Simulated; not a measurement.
**K on Mo(110): change of the work function**

Wanted: Δφ(θ) for K/Mo(110), starting from the hollow site.

Method: plane-wave DFT, PBE, built-in PAW.

## Step 1: The structure

The cell holds 4 atoms: 4 Mo. Its edges and angles: a = 2.728 Å, b = 2.728 Å, c = 24.682 Å, α = 90.0°, β = 90.0°, γ = 70.5°. Vacuum lies along c.

## Step 2: The clean slab

The bare slab comes first, as the zero from which every change is counted. The two lowest layers are held at bulk places and the upper ones relax. The dipole correction removes the false field that a one-sided slab makes across the periodic vacuum, so each face gets a flat vacuum level of its own.

Contents of input.yaml:

```yaml
crystal:
  lattice:
    - [2.2273863607, -1.575, 0.0]
    - [2.2273863607, 1.575, 0.0]
    - [0.0, 0.0, 24.6821590822]
  atoms:
    - { symbol: Mo, position: [0.0, 0.0, 0.3646358477] }
    - { symbol: Mo, position: [0.5, 0.5, 0.4548786159] }
    - { symbol: Mo, position: [0.0, 0.0, 0.5451213841] }
    - { symbol: Mo, position: [0.5, 0.5, 0.6353641523] }
kpoints:
  mp_grid: { grid: [12, 12, 1] }
hamiltonian:
  xc: pbe
scf:
  occupations: { method: fermi_dirac, width: 0.1 }
  convergence: { dr2_threshold: 1.0e-08 }
efield:
  axis: 3
  dipole_correction: true
  ramp_position: 0.97
  ramp_width: 0.06
relax:
  f_tol: 0.02
  max_steps: 60
  constraints: [{ sites: [0, 1] }]
output:
  write_potential: true
  write_density: true
  volumetric_format: npy
```

Started as:

```bash
dft run input.yaml --threads 4 --pin off --max-ram 16384MiB --backend cpu --events-out ev --progress --plain --runs-dir out
```

Numbers of over 12 decimals in the logs are rounded to 6 here.

The program printed:

```text
Engine: dft, aarch64-unknown-linux-gnu
Pseudopotentials: kind: paw
Pseudopotential: Mo, paw, valence charge 14, recommended cutoff 420 eV (normal), Mo.paw
Functional definition: PBE
  parameter kappa = 0.804
  parameter beta = 0.066725
  exchange = pbe_x(kappa = kappa, mu = beta*pi^2/3)
  correlation = pbe_c(beta = beta)
Crystal: 4 atoms, lattice volume = 173.177 Å³
Basis set: ecut = 420 eV, 3445 PW (Γ), exchange–correlation on 40×40×360 points (8 copies of the dense FFT grid, shifted against one another)
Bands: 34, of which v1, the nominal top of the filled ones, is band 28 counted from 1 (27 counted from 0)
Symmetry: 4 space group operations
k-points: 43 of 144
Non-local potential: Mo, projectors of the file, l = 0: 3, l = 1: 2, l = 2: 2, l = 3: 1
PAW form: soft (Blöchl's): semilocal exchange-correlation on the pseudo side does not see the compensation charge
PAW one-centre angular grid: Mo, 590 points (default); XC on 64 Gauss nodes
Initial density: superposition of atomic densities (neutral atoms: chi_scale 0, normalization atom), corrected by the library's trained network
Initial wavefunctions: pseudopotential atomic-orbital guess
Functional: x = pbe(κ = 0.804, μ = 0.219515), c = pbe(β = 0.066725)
SCF iter   1: F=—  HF=-19821.647128 eV  |F-HF|=—  |Δ(HF+E_count)|=         —  Δρ=3.78e-3  dr2=1.40e-1  ethr=1.77e-3  p=-0.000 e·Å  D=-4.77e-14 V/Å  ΔV_dip=0.00 eV  dr2_dipole=1.17e-6  V_vac-E_F(+/−)=4.86/4.86 eV  ⟨swp⟩=8.9  Hψ=15645  notcnv=0  defer=5
efield: sawtooth ramp at fractional position 0.9700 (set: `efield.ramp_position`, or a place that a band, a saddle search or an elastic batch's reference lends), width 0.0600; the density the first Hamiltonian is built on has a dipole p = -0.000 e·Å; the dipole correction subtracts the counter field D = -4.77e-14 V/Å, which shifts the + side's vacuum level by +0.00 eV against the − side's; the planar-averaged density in the ramp window peaks in size at 1.4e-5 e/Å³
automatic band count: the SCF goes on with 40 bands, as 34 were too few: the levels above may hold too much charge
preconditioner: auto → LDOS  [metal: Δε(μ)=0.026 eV  Ē_g=5.170 eV  σ=0.100 eV  W_gap=0.07  n_scr=16 (ndim 8)  ℏωp=13.8 eV  f_vac=0.563  D(μ)=3.57/eV (n_scr^D=14)  β→1.0]
SCF iter   2: F=—  HF=-19821.643445 eV  |F-HF|=—  |Δ(HF+E_count)|=   3.68e-3  Δρ=1.93e-3  dr2=1.96e-2  ethr=2.50e-4  p=0.000 e·Å  D=4.94e-6 V/Å  ΔV_dip=-0.00 eV  dr2_dipole=1.04e-6  V_vac-E_F(+/−)=4.70/4.70 eV  ⟨swp⟩=2.1  Hψ=2763  notcnv=0  defer=21
SCF iter   3: F=—  HF=-19821.641435 eV  |F-HF|=—  |Δ(HF+E_count)|=   2.01e-3  Δρ=5.02e-4  dr2=1.45e-3  ethr=3.50e-5  p=0.000 e·Å  D=3.71e-6 V/Å  ΔV_dip=-0.00 eV  dr2_dipole=1.26e-7  V_vac-E_F(+/−)=4.72/4.72 eV  ⟨swp⟩=2.2  Hψ=2388  notcnv=0  defer=21
SCF iter   4: F=—  HF=-19821.641192 eV  |F-HF|=—  |Δ(HF+E_count)|=   2.43e-4  Δρ=1.36e-4  dr2=7.48e-5  ethr=2.60e-6  p=0.000 e·Å  D=1.73e-6 V/Å  ΔV_dip=-0.00 eV  dr2_dipole=3.25e-8  V_vac-E_F(+/−)=4.71/4.71 eV  ⟨swp⟩=3.0  Hψ=2598  notcnv=0  defer=21
SCF iter   5: F=—  HF=-19821.641218 eV  |F-HF|=—  |Δ(HF+E_count)|=   2.63e-5  Δρ=3.96e-5  dr2=6.14e-6  ethr=1.34e-7  p=0.000 e·Å  D=1.87e-7 V/Å  ΔV_dip=-0.00 eV  dr2_dipole=7.65e-10  V_vac-E_F(+/−)=4.70/4.70 eV  ⟨swp⟩=2.6  Hψ=2473  notcnv=0  defer=21
SCF iter   6: F=—  HF=-19821.641292 eV  |F-HF|=—  |Δ(HF+E_count)|=   7.41e-5  Δρ=1.55e-5  dr2=8.69e-7  ethr=1.10e-8  p=-0.000 e·Å  D=-9.80e-8 V/Å  ΔV_dip=0.00 eV  dr2_dipole=2.52e-12  V_vac-E_F(+/−)=4.70/4.70 eV  ⟨swp⟩=2.1  Hψ=2413  notcnv=0  defer=21
SCF iter   7: F=—  HF=-19821.641293 eV  |F-HF|=—  |Δ(HF+E_count)|=   4.78e-7  Δρ=4.02e-6  dr2=7.37e-8  ethr=1.55e-9  p=-0.000 e·Å  D=-1.26e-7 V/Å  ΔV_dip=0.00 eV  dr2_dipole=3.54e-11  V_vac-E_F(+/−)=4.69/4.69 eV  ⟨swp⟩=2.1  Hψ=2303  notcnv=0  defer=21
SCF iter   8: F=-19821.641293 eV  HF=-19821.641293 eV  |F-HF|=4.35e-9  |Δ(HF+E_count)|=   8.38e-8  Δρ=1.47e-6  dr2=6.61e-9  ethr=1.79e-11  p=-0.000 e·Å  D=-2.54e-8 V/Å  ΔV_dip=0.00 eV  dr2_dipole=1.82e-12  V_vac-E_F(+/−)=4.69/4.69 eV  ⟨swp⟩=10.7  Hψ=11443  notcnv=0
SCF 1 converged in 8 iterations: F = -19821.641293 eV  dr2 = 6.61e-9
  greatest PAW one-centre occupation: 0.998 electrons in one spin orbital (limit 2), on the Mo atom at site 0 (counted from 0), in its partial waves of l = 0
relax step   1: F+E_penalty+E_count = -19821.64129266 eV  Δ(F+E_penalty+E_count) = +0.000e0 eV  max|allowed force component| = 6.071e-1 eV/Å  Δτ_max = 0.0000 Å  (8 SCF iters, accepted)
Bands: 40, of which v1, the nominal top of the filled ones, is band 28 counted from 1 (27 counted from 0)
Initial density: handed on by an earlier stage of this run
Initial wavefunctions: those handed on with the density
iter 1 solved again at ethr=6.81e-4 eV; its pass at ethr=3.10e-3 eV (dr2=3.81e-1 eV) is discarded
SCF iter   1: F=—  HF=-19821.655298 eV  |F-HF|=—  |Δ(HF+E_count)|=         —  Δρ=9.01e-3  dr2=3.79e-1  ethr=6.81e-4  p=0.000 e·Å  D=7.10e-7 V/Å  ΔV_dip=-0.00 eV  dr2_dipole=2.16e-3  V_vac-E_F(+/−)=4.71/4.71 eV  ⟨swp⟩=1.6  Hψ=6582  notcnv=0  defer=26
efield: sawtooth ramp at fractional position 0.9700 (set: `efield.ramp_position`, or a place that a band, a saddle search or an elastic batch's reference lends), width 0.0600; the density the first Hamiltonian is built on has a dipole p = 0.000 e·Å; the dipole correction subtracts the counter field D = 7.10e-7 V/Å, which shifts the + side's vacuum level by -0.00 eV against the − side's; the planar-averaged density in the ramp window peaks in size at 3.6e-6 e/Å³
preconditioner: auto → LDOS  [metal: Δε(μ)=0.032 eV  Ē_g=5.280 eV  σ=0.100 eV  W_gap=0.08  n_scr=16 (ndim 8)  ℏωp=13.8 eV  f_vac=0.569  D(μ)=3.64/eV (n_scr^D=14)  β→1.0]
SCF iter   2: F=—  HF=-19821.637649 eV  |F-HF|=—  |Δ(HF+E_count)|=   1.76e-2  Δρ=4.01e-3  dr2=1.08e-1  ethr=6.78e-4  p=0.007 e·Å  D=7.44e-3 V/Å  ΔV_dip=-0.18 eV  dr2_dipole=1.22e-3  V_vac-E_F(+/−)=4.51/4.69 eV  ⟨swp⟩=2.3  Hψ=2710  notcnv=0  defer=26
SCF iter   3: F=—  HF=-19821.629265 eV  |F-HF|=—  |Δ(HF+E_count)|=   8.38e-3  Δρ=1.79e-3  dr2=1.82e-2  ethr=1.92e-4  p=0.006 e·Å  D=6.37e-3 V/Å  ΔV_dip=-0.16 eV  dr2_dipole=2.87e-4  V_vac-E_F(+/−)=4.55/4.71 eV  ⟨swp⟩=2.4  Hψ=3010  notcnv=0  defer=26
SCF iter   4: F=—  HF=-19821.625513 eV  |F-HF|=—  |Δ(HF+E_count)|=   3.75e-3  Δρ=4.20e-4  dr2=7.00e-4  ethr=3.26e-5  p=0.007 e·Å  D=7.29e-3 V/Å  ΔV_dip=-0.18 eV  dr2_dipole=1.75e-5  V_vac-E_F(+/−)=4.52/4.70 eV  ⟨swp⟩=3.0  Hψ=2790  notcnv=0  defer=26
[...]
SCF iter   2: F=—  HF=-19821.665867 eV  |F-HF|=—  |Δ(HF+E_count)|=   3.93e-3  Δρ=2.32e-3  dr2=4.41e-2  ethr=1.98e-4  p=0.006 e·Å  D=6.20e-3 V/Å  ΔV_dip=-0.15 eV  dr2_dipole=3.08e-3  V_vac-E_F(+/−)=4.55/4.71 eV  ⟨swp⟩=2.0  Hψ=2819  notcnv=0  defer=26
SCF iter   3: F=—  HF=-19821.662932 eV  |F-HF|=—  |Δ(HF+E_count)|=   2.93e-3  Δρ=8.29e-4  dr2=4.40e-3  ethr=7.87e-5  p=0.006 e·Å  D=6.03e-3 V/Å  ΔV_dip=-0.15 eV  dr2_dipole=6.38e-4  V_vac-E_F(+/−)=4.55/4.70 eV  ⟨swp⟩=2.0  Hψ=2289  notcnv=0  defer=26
SCF iter   4: F=—  HF=-19821.662281 eV  |F-HF|=—  |Δ(HF+E_count)|=   6.51e-4  Δρ=2.74e-4  dr2=4.17e-4  ethr=7.86e-6  p=0.005 e·Å  D=5.32e-3 V/Å  ΔV_dip=-0.13 eV  dr2_dipole=6.02e-5  V_vac-E_F(+/−)=4.57/4.70 eV  ⟨swp⟩=3.5  Hψ=3103  notcnv=0  defer=26
SCF iter   5: F=—  HF=-19821.662247 eV  |F-HF|=—  |Δ(HF+E_count)|=   3.44e-5  Δρ=7.82e-5  dr2=1.95e-5  ethr=7.44e-7  p=0.005 e·Å  D=5.03e-3 V/Å  ΔV_dip=-0.12 eV  dr2_dipole=1.52e-6  V_vac-E_F(+/−)=4.57/4.70 eV  ⟨swp⟩=2.5  Hψ=2528  notcnv=0  defer=26
SCF iter   6: F=—  HF=-19821.662255 eV  |F-HF|=—  |Δ(HF+E_count)|=   8.41e-6  Δρ=2.97e-5  dr2=1.83e-6  ethr=3.48e-8  p=0.005 e·Å  D=4.92e-3 V/Å  ΔV_dip=-0.12 eV  dr2_dipole=6.07e-9  V_vac-E_F(+/−)=4.57/4.70 eV  ⟨swp⟩=2.1  Hψ=2353  notcnv=0  defer=26
SCF iter   7: F=—  HF=-19821.662328 eV  |F-HF|=—  |Δ(HF+E_count)|=   7.26e-5  Δρ=1.27e-5  dr2=5.23e-7  ethr=3.28e-9  p=0.005 e·Å  D=4.84e-3 V/Å  ΔV_dip=-0.12 eV  dr2_dipole=2.79e-8  V_vac-E_F(+/−)=4.58/4.70 eV  ⟨swp⟩=2.2  Hψ=2457  notcnv=0  defer=26
SCF iter   8: F=—  HF=-19821.662328 eV  |F-HF|=—  |Δ(HF+E_count)|=   8.18e-8  Δρ=2.77e-6  dr2=3.21e-8  ethr=9.33e-10  p=0.005 e·Å  D=4.83e-3 V/Å  ΔV_dip=-0.12 eV  dr2_dipole=1.62e-9  V_vac-E_F(+/−)=4.58/4.70 eV  ⟨swp⟩=2.8  Hψ=3060  notcnv=0  defer=26
SCF iter   9: F=-19821.662328 eV  HF=-19821.662328 eV  |F-HF|=6.61e-9  |Δ(HF+E_count)|=   1.92e-8  Δρ=8.01e-7  dr2=1.26e-9  ethr=1.79e-11  p=0.005 e·Å  D=4.82e-3 V/Å  ΔV_dip=-0.12 eV  dr2_dipole=8.80e-14  V_vac-E_F(+/−)=4.58/4.70 eV  ⟨swp⟩=10.0  Hψ=11105  notcnv=0
SCF 3 converged in 9 iterations: F = -19821.662328 eV  dr2 = 1.26e-9
relax step   3: F+E_penalty+E_count = -19821.66232783 eV  Δ(F+E_penalty+E_count) = -2.104e-2 eV  max|allowed force component| = 1.718e-1 eV/Å  Δτ_max = 0.0695 Å  (9 SCF iters, accepted)
SCF iter   1: F=—  HF=-19821.663910 eV  |F-HF|=—  |Δ(HF+E_count)|=         —  Δρ=8.39e-4  dr2=3.50e-3  ethr=6.23e-5  p=0.005 e·Å  D=4.82e-3 V/Å  ΔV_dip=-0.12 eV  dr2_dipole=1.17e-4  V_vac-E_F(+/−)=4.57/4.69 eV  ⟨swp⟩=2.4  Hψ=3395  notcnv=0  defer=26
efield: sawtooth ramp at fractional position 0.9700 (set: `efield.ramp_position`, or a place that a band, a saddle search or an elastic batch's reference lends), width 0.0600; the density the first Hamiltonian is built on has a dipole p = 0.005 e·Å; the dipole correction subtracts the counter field D = 4.82e-3 V/Å, which shifts the + side's vacuum level by -0.12 eV against the − side's; the planar-averaged density in the ramp window peaks in size at 4.2e-6 e/Å³
preconditioner: auto → LDOS  [metal: Δε(μ)=0.010 eV  Ē_g=5.198 eV  σ=0.100 eV  W_gap=0.02  n_scr=16 (ndim 8)  ℏωp=13.8 eV  f_vac=0.567  D(μ)=3.47/eV (n_scr^D=14)  β→1.0]
SCF iter   2: F=—  HF=-19821.663782 eV  |F-HF|=—  |Δ(HF+E_count)|=   1.29e-4  Δρ=4.26e-4  dr2=1.37e-3  ethr=6.24e-6  p=0.004 e·Å  D=4.06e-3 V/Å  ΔV_dip=-0.10 eV  dr2_dipole=2.10e-5  V_vac-E_F(+/−)=4.60/4.70 eV  ⟨swp⟩=2.0  Hψ=2569  notcnv=0  defer=26
SCF iter   3: F=—  HF=-19821.663686 eV  |F-HF|=—  |Δ(HF+E_count)|=   9.57e-5  Δρ=1.70e-4  dr2=1.67e-4  ethr=2.44e-6  p=0.004 e·Å  D=4.18e-3 V/Å  ΔV_dip=-0.10 eV  dr2_dipole=3.14e-6  V_vac-E_F(+/−)=4.59/4.69 eV  ⟨swp⟩=2.0  Hψ=2242  notcnv=0  defer=26
SCF iter   4: F=—  HF=-19821.663652 eV  |F-HF|=—  |Δ(HF+E_count)|=   3.40e-5  Δρ=4.02e-5  dr2=5.53e-6  ethr=2.98e-7  p=0.004 e·Å  D=4.07e-3 V/Å  ΔV_dip=-0.10 eV  dr2_dipole=5.64e-7  V_vac-E_F(+/−)=4.60/4.70 eV  ⟨swp⟩=3.4  Hψ=3040  notcnv=0  defer=26
SCF iter   5: F=—  HF=-19821.663725 eV  |F-HF|=—  |Δ(HF+E_count)|=   7.28e-5  Δρ=1.23e-5  dr2=5.70e-7  ethr=9.88e-9  p=0.004 e·Å  D=3.99e-3 V/Å  ΔV_dip=-0.10 eV  dr2_dipole=4.14e-8  V_vac-E_F(+/−)=4.60/4.70 eV  ⟨swp⟩=2.7  Hψ=2634  notcnv=0  defer=26
SCF iter   6: F=—  HF=-19821.663725 eV  |F-HF|=—  |Δ(HF+E_count)|=   2.09e-7  Δρ=3.79e-6  dr2=5.80e-8  ethr=1.02e-9  p=0.004 e·Å  D=3.95e-3 V/Å  ΔV_dip=-0.10 eV  dr2_dipole=2.21e-9  V_vac-E_F(+/−)=4.60/4.70 eV  ⟨swp⟩=2.3  Hψ=2338  notcnv=0  defer=26
SCF iter   7: F=-19821.663725 eV  HF=-19821.663725 eV  |F-HF|=3.94e-9  |Δ(HF+E_count)|=   3.95e-8  Δρ=1.56e-6  dr2=8.46e-9  ethr=1.79e-11  p=0.004 e·Å  D=3.94e-3 V/Å  ΔV_dip=-0.10 eV  dr2_dipole=2.54e-10  V_vac-E_F(+/−)=4.60/4.70 eV  ⟨swp⟩=10.8  Hψ=11522  notcnv=0
SCF 4 converged in 7 iterations: F = -19821.663725 eV  dr2 = 8.46e-9
relax step   4: F+E_penalty+E_count = -19821.66372504 eV  Δ(F+E_penalty+E_count) = -1.397e-3 eV  max|allowed force component| = 6.160e-3 eV/Å  Δτ_max = 0.0105 Å  (7 SCF iters, accepted)
NSCF: frozen V_eff on 43 k-points
the band table was solved once a step of the walk had ended and its energy, with any forces and stress, was formed, with the checks that follow a solve (8311 applications of the Hamiltonian). They found nothing against the state; the energy, forces and stress were not computed again (output.eigenvalues in the input reference)
SCF converged after 7 iterations
Free energy (F): -19821.663725 eV
Harris-Foulkes:  -19821.663725 eV  (|F-HF|=3.94e-9)
Internal energy: -19821.546906 eV  (E = F + TS)
E sigma→0 (E₀):  -19821.605316 eV
Entropy (-TS):   -0.116819 eV (-29.205 meV/atom)
Fermi energy:    4.749028 eV
Dipole field:    D = 0.003959 V/Å  (p = 0.003789 e·Å, saw-weighted, corrected)
Work function:   Φ+ = 4.5981 eV   Φ− = 4.6959 eV
Levels:          The Fermi level and band energies are counted from a zero that moves with the ramp; work functions are not
--- Per-component energies (eV) ---
  E_band       = -1128.803111
  E_kinetic    = 1758.636080
  E_local      = -73076.345041  (includes V_loc(G=0)·N_el)
  E_nonlocal   = 573.008628
  E_hartree    = 35551.715061
  E_xc         = -730.509319
  E_vxc        = -911.323819  (∫ρ·V_xc dr)
  E_paw        = -12805.328644  (= ΣΔE_a)
  E_vpaw       = -576.218630  (= ΣTr[D̂ρ^β])
  E_aug_tail   = 0.000170  (compensation charges beyond the density's cutoff)
  E_efield     = 0.000007  (sawtooth field / dipole correction)
  E_vefield    = 0.002053  (∫n·V_field dr)
  E_ewald      = 28907.276150
  E_smearing   = -0.116819  (= −TS)
  E_closure    = -0.000000  (closes the sum)
  Σ components = -19821.663725   (vs F -19821.663725, Δ=0.00e0)
--- Forces (eV/Å), atoms counted from 1 ---
  atom   1  Mo     0.00000000     0.00000000     0.48968418
  atom   2  Mo     0.00000000    -0.00000000    -0.48732710
  atom   3  Mo     0.00000000    -0.00000000    -0.00615965
  atom   4  Mo     0.00000000     0.00000000     0.00374722
  max |Σ_I F_I| component: 5.54e-5 eV/Å
--- Band table (eV; the first three rows and the last of 43) ---
  k-point 0: bands = [... 24 lower, 3.2679, 3.3587, 3.5222, 3.7666, 4.8655, 5.1015, 5.8499, 5.9160, ... 8 higher]
  k-point 1: bands = [... 24 lower, 3.1262, 3.2374, 3.5562, 3.9741, 4.5550, 5.1890, 5.4643, 5.7715, ... 8 higher]
  k-point 2: bands = [... 24 lower, 2.9540, 3.0742, 3.7021, 3.9784, 4.4501, 4.6794, 5.6510, 5.7078, ... 8 higher]
  k-point 42: bands = [... 24 lower, 3.2412, 5.2680, 5.2859, 5.5507, 5.7353, 6.1980, 7.4154, 7.7054, ... 8 higher]
--- Relaxed structure (4 steps of the walk, 3 accepted, 0 SCFs on fresh bases) ---
  F+E_penalty+E_count = -19821.66372504 eV   max|allowed force component| = 6.160e-3 eV/Å
  atoms:
    - { symbol: Mo, position: [0.0, 0.0, 0.364636] }
    - { symbol: Mo, position: [0.500000, 0.500000, 0.454879] }
    - { symbol: Mo, position: [-3.918100186470955e-19, 3.918100186470955e-19, 0.546022] }
    - { symbol: Mo, position: [0.500000, 0.500000, 0.632974] }
```

Run time: 20 s. Hardware: 4 threads of Arm Neoverse V2, shared host; peak memory 0.58 GiB.

The steps of the relaxation:

```
step  energy less that of the first step (eV)  largest force component (eV/Å)
   1                                   0.0000                          0.6071
   2                                   0.0156                          0.8030
   3                                  -0.0210                          0.1718
   4                                  -0.0224                          0.0062
```

Relaxation step 2 was tried and not accepted.

Forces are held to the 4 operations that the run works with; a distortion that breaks them can't arise in this run.

The atoms that moved most (Å):

| atom | dx | dy | dz | length |
| --- | --- | --- | --- | --- |
| Mo4 | 0.000 | 0.000 | -0.059 | 0.059 |
| Mo3 | 0.000 | 0.000 | 0.022 | 0.022 |

Numbers from this step:

* energy at zero smearing: -19821.6053 eV
* work function, upper face: 4.598 eV
* work function, lower face: 4.696 eV
* dipole along the normal: 0.003789 e·Å
* step between the vacuum levels: -0.09771 eV

Running mean over 2.227 Å of the planar mean; the ramp of the sawtooth is left out. Electron's electrostatic potential energy less the Fermi level against z:

z (Å), electron's electrostatic potential energy less the Fermi level (eV) and a bar from the least value:
```
      3.5        4.7 ##############################
      4.0        4.7 ##############################
      4.5        4.7 ##############################
      5.0        4.7 ##############################
      5.5        4.7 ##############################
      6.0        4.6 ##############################
      6.5        4.2 #############################
      7.0        3.2 ############################
      7.5       -0.1 ######################
      8.0       -6.0 #############
      8.5      -10.8 #####
      9.0      -12.4 ##
      9.5      -12.6 ##
     10.0      -12.7 ##
     10.5      -12.8 #
     11.0      -12.9 #
     11.5      -12.9 #
     12.0      -12.7 ##
     12.5      -12.7 ##
     13.0      -12.8 #
     13.5      -13.0 #
     14.0      -13.4 
     14.5      -13.7 
     15.0      -13.3 #
     15.5      -12.7 ##
     16.0      -11.5 ####
     16.5       -7.5 ##########
     17.0       -1.5 ####################
     17.5        2.6 ###########################
     18.0        4.0 #############################
     18.5        4.4 ##############################
     19.0        4.5 ##############################
     19.5        4.6 ##############################
     20.0        4.6 ##############################
     20.5        4.6 ##############################
     21.0        4.6 ##############################
     21.5        4.6 ##############################
```

The relaxation took 4 steps and lowered the energy by 0.022 eV; the largest force on the free atoms ends at 0.0062 eV/Å.

The work function of the upper face is 4.60 eV.

(Part 1 of 3 ends here.)

[Logs are printed without paths, hosts, clocks, repeated set-up lines and the standing remarks that a program may print on its own settings, such as how far it seeks lower states.]

[Hosts, paths, dates, database ids (printed as entryN), source tags and the programs' standing remarks are cut or masked in the printed files.]

[Maps of the electrostatic potential energy from the program leave out the sawtooth potential of an applied field or a dipole correction, so their vacuum need not be flat; planar profiles and work functions include it.]
